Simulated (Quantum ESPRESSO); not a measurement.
**FeCo (c/a = 1.050): magnetocrystalline anisotropy**

Wanted: the anisotropy energy of FeCo (c/a = 1.050) and its cost.

Program: Quantum ESPRESSO 7.5. Level of theory: PBE; plane waves with PseudoDojo 0.4.1 SR PBE standard potentials, then spin–orbit coupling on the fully relativistic files of the same set. Results are calculated unless marked as measured.

## 1. The structure

The structure is tetragonal, space group P4/mmm (No. 123). Conventional cell: a = 2.811 Å, b = 2.811 Å, c = 2.951 Å, α = 90.00°, β = 90.00°, γ = 90.00°. Nearest to Fe lie 8 Co at 2.48 Å. Nearest to Co lie 8 Fe at 2.48 Å. Farther neighbours are not listed.

Coordinates:

```cif
data_structure
_symmetry_space_group_name_H-M 'P 1'
_symmetry_Int_Tables_number 1
_cell_length_a 2.8109
_cell_length_b 2.8109
_cell_length_c 2.9515
_cell_angle_alpha 90.000
_cell_angle_beta 90.000
_cell_angle_gamma 90.000
_cell_volume 23.32
loop_
_atom_site_label
_atom_site_type_symbol
_atom_site_fract_x
_atom_site_fract_y
_atom_site_fract_z
_atom_site_occupancy
Fe1 Fe 0.00000 0.00000 0.00000 1
Co2 Co 0.50000 0.50000 0.50000 1
```

The lattice constants were typed from memory of published values and not checked against a source; the cell is strained from them at fixed volume.

## 2. Collinear run on scalar-relativistic files

pw.in reads:

```
&CONTROL
  calculation = 'scf'
  prefix = 'pwscf'
  outdir = './tmp'
  pseudo_dir = './pseudo'
  disk_io = 'low'
/
&SYSTEM
  ibrav = 0
  celldm(1) = 8
  nat = 2
  ntyp = 2
  ecutwfc = 82
  nbnd = 26
  occupations = 'smearing'
  smearing = 'fd'
  degauss = 0.00367493
  nspin = 2
  starting_magnetization(1) = 0.175
  starting_magnetization(2) = 0.1176
/
&ELECTRONS
  conv_thr = 4d-11
  electron_maxstep = 150
  mixing_beta = 0.3
/
ATOMIC_SPECIES
Fe     55.8450 Fe.upf
Co     58.9332 Co.upf
CELL_PARAMETERS alat
   0.6639814938372    0.0000000000000    0.0000000000000
   0.0000000000000    0.6639814938372    0.0000000000000
   0.0000000000000    0.0000000000000    0.6971806748262
ATOMIC_POSITIONS crystal
Fe      0.0000000000    0.0000000000    0.0000000000
Co      0.5000000000    0.5000000000    0.5000000000
K_POINTS automatic
10 10 10 0 0 0
```

Command:

```console
> OMP_NUM_THREADS=1 mpirun -n 4 pw.x -nk 4 -in pw.in > pw.out
```

What it wrote:

```text
Program PWSCF v.7.5 starts

     Message from routine setup:
     using ibrav=0 with symmetry is DISCOURAGED, use correct ibrav instead

     K-points division:     npool     =       4
     Subspace diagonalization in iterative solution of the eigenvalue problem:

     G-vector sticks info
     --------------------
     sticks:   dense  smooth     PW     G-vecs:    dense   smooth      PW
     Sum         749     749    225                15741    15741    2665

     Using Slab Decomposition

     bravais-lattice index     =            0
     lattice parameter (alat)  =       8.0000  a.u.
     unit-cell volume          =     157.3719 (a.u.)^3
     number of atoms/cell      =            2
     number of atomic types    =            2
     number of electrons       =        33.00
     number of Kohn-Sham states=           26
     kinetic-energy cutoff     =      82.0000  Ry
     charge density cutoff     =     328.0000  Ry
     scf convergence threshold =      4.0E-11
     mixing beta               =       0.3000
     number of iterations used =            8  plain     mixing
     Exchange-correlation= PBE
                           (   1   4   3   4   0   0   0)

     celldm(1)=   8.000000  celldm(2)=   0.000000  celldm(3)=   0.000000
     celldm(4)=   0.000000  celldm(5)=   0.000000  celldm(6)=   0.000000

     crystal axes: (cart. coord. in units of alat)
               a(1) = (   0.663981   0.000000   0.000000 )
               a(2) = (   0.000000   0.663981   0.000000 )
               a(3) = (   0.000000   0.000000   0.697181 )

     reciprocal axes: (cart. coord. in units 2 pi/alat)
               b(1) = (  1.506066  0.000000  0.000000 )
               b(2) = (  0.000000  1.506066  0.000000 )
               b(3) = (  0.000000  0.000000  1.434348 )

     PseudoPot. # 1 for Fe read from file:
     Fe.upf
     Pseudo is Norm-conserving + core correction, Zval = 16.0
     Generated using ONCVPSP code by D. R. Hamann
     Using radial grid of 1426 points,  6 beta functions with:
                l(1) =   0
                l(2) =   0
                l(3) =   1
                l(4) =   1
                l(5) =   2
                l(6) =   2

     PseudoPot. # 2 for Co read from file:
     Co.upf
     Pseudo is Norm-conserving + core correction, Zval = 17.0
     Generated using ONCVPSP code by D. R. Hamann
     Using radial grid of 1388 points,  6 beta functions with:
                l(1) =   0
                l(2) =   0
                l(3) =   1
                l(4) =   1
                l(5) =   2
                l(6) =   2

     atomic species   valence    mass     pseudopotential
     Fe               16.00    55.84500     Fe( 1.00)
     Co               17.00    58.93320     Co( 1.00)

     Starting magnetic structure
     atomic species   magnetization
     Fe              0.175
     Co              0.118

     16 Sym. Ops., with inversion, found

   Cartesian axes

     site n.     atom                  positions (alat units)
         1        Fe     tau(   1) = (   0.0000000   0.0000000   0.0000000  )
         2        Co     tau(   2) = (   0.3319907   0.3319907   0.3485903  )

     number of k points=   126  Fermi-Dirac smearing, width (Ry)=  0.0037

     Number of k-points >= 100: set verbosity='high' to print them.

     Dense  grid:    15741 G-vectors     FFT dimensions: (  32,  32,  36)

     Generating pointlists ...
     new r_m :   0.2412 (alat units)  1.9297 (a.u.) for type    1
     new r_m :   0.2412 (alat units)  1.9297 (a.u.) for type    2

     Initial potential from superposition of free atoms

     starting charge      32.9993, renormalised to      33.0000
     Starting wfcs are   20 randomized atomic wfcs +    6 random wfcs

     Self-consistent Calculation

     iteration #  1     ecut=    82.00 Ry     beta= 0.30
     Davidson diagonalization with overlap
     ethr =  1.00E-02,  avg # of iterations =  3.6

     Threshold (ethr) on eigenvalues was too large:
     Diagonalizing with lowered threshold

     Davidson diagonalization with overlap
     ethr =  4.18E-04,  avg # of iterations =  1.2

     total energy              =    -556.70242597 Ry
     estimated scf accuracy    <       0.13791432 Ry

     total magnetization       =     4.49 Bohr mag/cell
     absolute magnetization    =     4.53 Bohr mag/cell

     iteration #  2     ecut=    82.00 Ry     beta= 0.30
     Davidson diagonalization with overlap
     ethr =  4.18E-04,  avg # of iterations =  1.5

     total energy              =    -556.64630649 Ry
     estimated scf accuracy    <       1.81513049 Ry

     total magnetization       =     4.42 Bohr mag/cell
     absolute magnetization    =     4.50 Bohr mag/cell

     iteration #  3     ecut=    82.00 Ry     beta= 0.30
     Davidson diagonalization with overlap
     ethr =  4.18E-04,  avg # of iterations =  1.1

     total energy              =    -556.75365660 Ry
     estimated scf accuracy    <       0.02691641 Ry

     total magnetization       =     4.52 Bohr mag/cell
     absolute magnetization    =     4.60 Bohr mag/cell

     [... further iterations left out ...]

     iteration # 12     ecut=    82.00 Ry     beta= 0.30
     Davidson diagonalization with overlap
     ethr =  4.26E-11,  avg # of iterations =  2.0

     total energy              =    -556.76254514 Ry
     estimated scf accuracy    <       0.00000001 Ry

     total magnetization       =     4.63 Bohr mag/cell
     absolute magnetization    =     4.92 Bohr mag/cell

     iteration # 13     ecut=    82.00 Ry     beta= 0.30
     Davidson diagonalization with overlap
     ethr =  3.33E-11,  avg # of iterations =  1.0

     total energy              =    -556.76254514 Ry
     estimated scf accuracy    <          4.7E-10 Ry

     total magnetization       =     4.63 Bohr mag/cell
     absolute magnetization    =     4.92 Bohr mag/cell

     iteration # 14     ecut=    82.00 Ry     beta= 0.30
     Davidson diagonalization with overlap
     ethr =  1.41E-12,  avg # of iterations =  1.0

     total energy              =    -556.76254514 Ry
     estimated scf accuracy    <          6.6E-11 Ry

     total magnetization       =     4.63 Bohr mag/cell
     absolute magnetization    =     4.92 Bohr mag/cell

     iteration # 15     ecut=    82.00 Ry     beta= 0.30
     Davidson diagonalization with overlap
     ethr =  1.99E-13,  avg # of iterations =  2.0

     Magnetic moment per site  (integrated on atomic sphere of radius R)
     atom   1 (R=0.241)  charge= 14.3475  magn=  2.9091
     atom   2 (R=0.241)  charge= 15.5491  magn=  1.8389

     End of self-consistent calculation

     Number of k-points >= 100: set verbosity='high' to print the bands.

     the Fermi energy is    18.3635 ev

!    total energy              =    -556.76254514 Ry
     estimated scf accuracy    <          3.9E-12 Ry
     smearing contrib. (-TS)   =      -0.00079580 Ry
     internal energy E=F+TS    =    -556.76174934 Ry

     The total energy is F=E-TS. E is the sum of the following terms:
     one-electron contribution =    -238.07172943 Ry
     hartree contribution      =     140.17449921 Ry
     xc contribution           =     -91.66090780 Ry
     ewald contribution        =    -367.20361131 Ry

     total magnetization       =     4.63 Bohr mag/cell
     absolute magnetization    =     4.92 Bohr mag/cell

     convergence has been achieved in  15 iterations

=------------------------------------------------------------------------------=
   JOB DONE.
=------------------------------------------------------------------------------=
```

Wall time 45 s (4 MPI ranks of Arm Neoverse V2, shared host); peak memory 0.42 GiB.

Spin moment in the atom's sphere by atom:

| atom | spin moment in the atom's sphere (μB) |
| --- | --- |
| Fe1 | 2.91 |
| Co2 | 1.84 |

Numbers from this step:

```yaml
smearing_term_ts: 0.01083 eV
magnetization: 4.627 μB
absolute_magnetization: 4.925 μB
final_state: ferromagnetic
```

## 3. One pass along [001] on 10×10×10

Each pass runs in a folder of its own that holds a copy of a collinear save from that input. The collinear spin density is turned to the axis, and its potential is diagonalised once with spin–orbit coupling on fully relativistic PseudoDojo files; the sums over occupied states, with the smearing term, are then compared.

pass.in reads:

```
&CONTROL
  calculation = 'nscf'
  prefix = 'pwscf'
  outdir = './tmp'
  pseudo_dir = './pseudo_fr'
  disk_io = 'nowf'
/
&SYSTEM
  ibrav = 0
  celldm(1) = 8
  nat = 2
  ntyp = 2
  ecutwfc = 82
  nbnd = 48
  occupations = 'smearing'
  smearing = 'fd'
  degauss = 0.00367493
  noncolin = .true.
  lspinorb = .true.
  lforcet = .true.
  starting_magnetization(1) = 0.175
  angle1(1) = 0
  angle2(1) = 0
  starting_magnetization(2) = 0.1176
  angle1(2) = 0
  angle2(2) = 0
/
&ELECTRONS
  conv_thr = 4d-11
  electron_maxstep = 150
  mixing_beta = 0.3
  startingpot = 'file'
  startingwfc = 'random'
  diago_thr_init = 1d-09
  diago_full_acc = .true.
/
ATOMIC_SPECIES
Fe     55.8450 Fe.upf
Co     58.9332 Co.upf
CELL_PARAMETERS alat
   0.6639814938372    0.0000000000000    0.0000000000000
   0.0000000000000    0.6639814938372    0.0000000000000
   0.0000000000000    0.0000000000000    0.6971806748262
ATOMIC_POSITIONS crystal
Fe      0.0000000000    0.0000000000    0.0000000000
Co      0.5000000000    0.5000000000    0.5000000000
K_POINTS automatic
10 10 10 0 0 0
```

Command:

```console
> OMP_NUM_THREADS=1 mpirun -n 4 pw.x -nk 4 -in pass.in > pass.out
```

What it wrote:

```text
[banner, memory and clock lines left out]
Program PWSCF v.7.5 starts

     Fixed quantization axis for GGA:     0.000000    0.000000    1.000000
     Message from routine setup:
     using ibrav=0 with symmetry is DISCOURAGED, use correct ibrav instead

     bravais-lattice index     =            0
     lattice parameter (alat)  =       8.0000  a.u.
     unit-cell volume          =     157.3719 (a.u.)^3
     number of atoms/cell      =            2
     number of atomic types    =            2
     number of electrons       =        33.00
     number of Kohn-Sham states=           48
     kinetic-energy cutoff     =      82.0000  Ry
     charge density cutoff     =     328.0000  Ry
     Exchange-correlation= PBE
                           (   1   4   3   4   0   0   0)
     Noncollinear calculation with spin-orbit

     [... lines left out ...]
     PseudoPot. # 1 for Fe read from file:
     Fe.upf
     Pseudo is Norm-conserving + core correction, Zval = 16.0

     PseudoPot. # 2 for Co read from file:
     Co.upf
     Pseudo is Norm-conserving + core correction, Zval = 17.0

     atomic species   valence    mass     pseudopotential
     Fe               16.00    55.84500     Fe( 1.00)
     Co               17.00    58.93320     Co( 1.00)

     16 Sym. Ops., with inversion, found

   Cartesian axes

     site n.     atom                  positions (alat units)
         1        Fe     tau(   1) = (   0.0000000   0.0000000   0.0000000  )
         2        Co     tau(   2) = (   0.3319907   0.3319907   0.3485903  )

     number of k points=   126  Fermi-Dirac smearing, width (Ry)=  0.0037

     Number of k-points >= 100: set verbosity='high' to print them.

     Dense  grid:    15741 G-vectors     FFT dimensions: (  32,  32,  36)

     Generating pointlists ...
     new r_m :   0.2412 (alat units)  1.9297 (a.u.) for type    1
     new r_m :   0.2412 (alat units)  1.9297 (a.u.) for type    2
     Message from routine read_rhog:
     some spin components not found

 -----------
Spin angles Theta, Phi (degree) =   0.0000  0.0000
 -----------

     The potential is recalculated from file :
     [... lines left out ...]
     Starting wfcs are random

     Band Structure Calculation
     Davidson diagonalization with overlap

     ethr =  1.00E-09,  avg # of iterations = 27.6

     End of band structure calculation

     Number of k-points >= 100: set verbosity='high' to print the bands.

     the Fermi energy is    18.3814 ev
     (compare with:    18.3635 eV, computed in scf)
```

The job ended after 57 s (4 MPI ranks; peak memory 0.27 GiB; 3.8 min of CPU time).

## 4. One pass along [100] on 10×10×10

Edit pass.in of step 3 so:

```diff
@@ -21,6 +21,6 @@
   starting_magnetization(1) = 0.175
-  angle1(1) = 0
+  angle1(1) = 90
   angle2(1) = 0
   starting_magnetization(2) = 0.1176
-  angle1(2) = 0
+  angle1(2) = 90
   angle2(2) = 0
```

What it wrote:

```text
     [... lines left out ...]
Program PWSCF v.7.5 starts
     [... lines left out ...]
     number of atoms/cell      =            2
     [... lines left out ...]
     number of electrons       =        33.00
     number of Kohn-Sham states=           48
     kinetic-energy cutoff     =      82.0000  Ry
     charge density cutoff     =     328.0000  Ry
     [... lines left out ...]
     Noncollinear calculation with spin-orbit
     [... lines left out ...]
      8 Sym. Ops., with inversion, found
     [... lines left out ...]
     number of k points=   216  Fermi-Dirac smearing, width (Ry)=  0.0037
     [... lines left out ...]
Spin angles Theta, Phi (degree) =  90.0000  0.0000
     [... lines left out ...]
     the Fermi energy is    18.3814 ev
     (compare with:    18.3635 eV, computed in scf)
```

The job ended after 94 s (4 MPI ranks; peak memory 0.27 GiB; 6.3 min of CPU time).

## 5. One pass along [001] on 14×14×14

Edit pass.in of step 4 so:

```diff
@@ -21,6 +21,6 @@
   starting_magnetization(1) = 0.175
-  angle1(1) = 90
+  angle1(1) = 0
   angle2(1) = 0
   starting_magnetization(2) = 0.1176
-  angle1(2) = 90
+  angle1(2) = 0
   angle2(2) = 0
@@ -47,2 +47,2 @@
 K_POINTS automatic
-10 10 10 0 0 0
+14 14 14 0 0 0
```

What it wrote:

```text
     [... lines left out ...]
Program PWSCF v.7.5 starts
     [... lines left out ...]
     number of atoms/cell      =            2
     [... lines left out ...]
     number of electrons       =        33.00
     number of Kohn-Sham states=           48
     kinetic-energy cutoff     =      82.0000  Ry
     charge density cutoff     =     328.0000  Ry
     [... lines left out ...]
     Noncollinear calculation with spin-orbit
     [... lines left out ...]
     16 Sym. Ops., with inversion, found
     [... lines left out ...]
     number of k points=   288  Fermi-Dirac smearing, width (Ry)=  0.0037
     [... lines left out ...]
Spin angles Theta, Phi (degree) =   0.0000  0.0000
     [... lines left out ...]
     the Fermi energy is    18.3934 ev
     (compare with:    18.3635 eV, computed in scf)
```

Run time: 2.1 min. Hardware: 4 MPI ranks; peak memory 0.28 GiB.

## 6. One pass along [100] on 14×14×14

Edit pass.in of step 5 so:

```diff
@@ -21,6 +21,6 @@
   starting_magnetization(1) = 0.175
-  angle1(1) = 0
+  angle1(1) = 90
   angle2(1) = 0
   starting_magnetization(2) = 0.1176
-  angle1(2) = 0
+  angle1(2) = 90
   angle2(2) = 0
```

What it wrote:

```text
     [... lines left out ...]
Program PWSCF v.7.5 starts
     [... lines left out ...]
     number of atoms/cell      =            2
     [... lines left out ...]
     number of electrons       =        33.00
     number of Kohn-Sham states=           48
     kinetic-energy cutoff     =      82.0000  Ry
     charge density cutoff     =     328.0000  Ry
     [... lines left out ...]
     Noncollinear calculation with spin-orbit
     [... lines left out ...]
      8 Sym. Ops., with inversion, found
     [... lines left out ...]
     number of k points=   512  Fermi-Dirac smearing, width (Ry)=  0.0037
     [... lines left out ...]
Spin angles Theta, Phi (degree) =  90.0000  0.0000
     [... lines left out ...]
     the Fermi energy is    18.3933 ev
     (compare with:    18.3635 eV, computed in scf)
```

Run time: 3.7 min. Hardware: 4 MPI ranks; peak memory 0.28 GiB.

## 7. The smearing term

The sum of energies times occupations is what pw.x prints as eband (for fewer than 100 k points). With Fermi–Dirac smearing the quantity to compare holds −TS as well, computed here from the energies and weights in the run's XML file (meV a cell, from the first axis, mesh 14×14×14):

| axis | plain sum | −TS | free energy |
| --- | --- | --- | --- |
| [001] | 0.0000 | 0.0000 | 0.0000 |
| [100] | 0.1208 | -0.0113 | 0.1095 |

## 8. Anisotropy

A pass yields neither state nor moment: for the force theorem these columns are the collinear run's. Anisotropy, by row:

```csv
way,mesh,axis,state,energy less the first axis' (meV a primitive cell),largest spin moment (μB),CPU time (s)
force theorem,10x10x10,[001],ferromagnetic,0,2.909,228.1
force theorem,10x10x10,[100],ferromagnetic,0.1115,2.909,377.4
force theorem,14x14x14,[001],ferromagnetic,0,2.909,502.8
force theorem,14x14x14,[100],ferromagnetic,0.1095,2.909,885.7
```

## 9. Outcome

| Quantity | Value |
| --- | --- |
| state | ferromagnetic |
| largest spin moment | 2.91 μB |
| easy axis of those tried, on this mesh | [001] |
| energy along [100] less [001] (force theorem) | 0.109 meV a primitive cell, 0.75 MJ/m³ |

In words: On 14×14×14, leaving out the smearing term would shift a difference by 0.011 meV, against 0.11 meV for the largest. On this mesh the moments prefer [001] among the axes tried. By the force theorem the difference for the second axis goes 0.11 meV on 10×10×10 and 0.11 meV on 14×14×14, settled within a tenth between the last two meshes. Shape anisotropy is not included. The moments were started parallel in the primitive cell; if the crystal orders otherwise, its anisotropy is another. The cutoff lies under the 96 Ry that these files are usually run at.

[Logs and program files are shortened in this print: banners, set-up blocks, solver, clock and traceback lines can be left out without a mark of their own.]

[Logs are printed without paths, hosts, clocks, repeated set-up lines and the standing remarks that a program may print on its own settings, such as how far it seeks lower states.]

[Hosts, paths, dates, database ids (printed as entryN), source tags and the programs' standing remarks are cut or masked in the printed files.]

[Where a cell is said to come from a database of computed structures, the database is the Materials Project.]
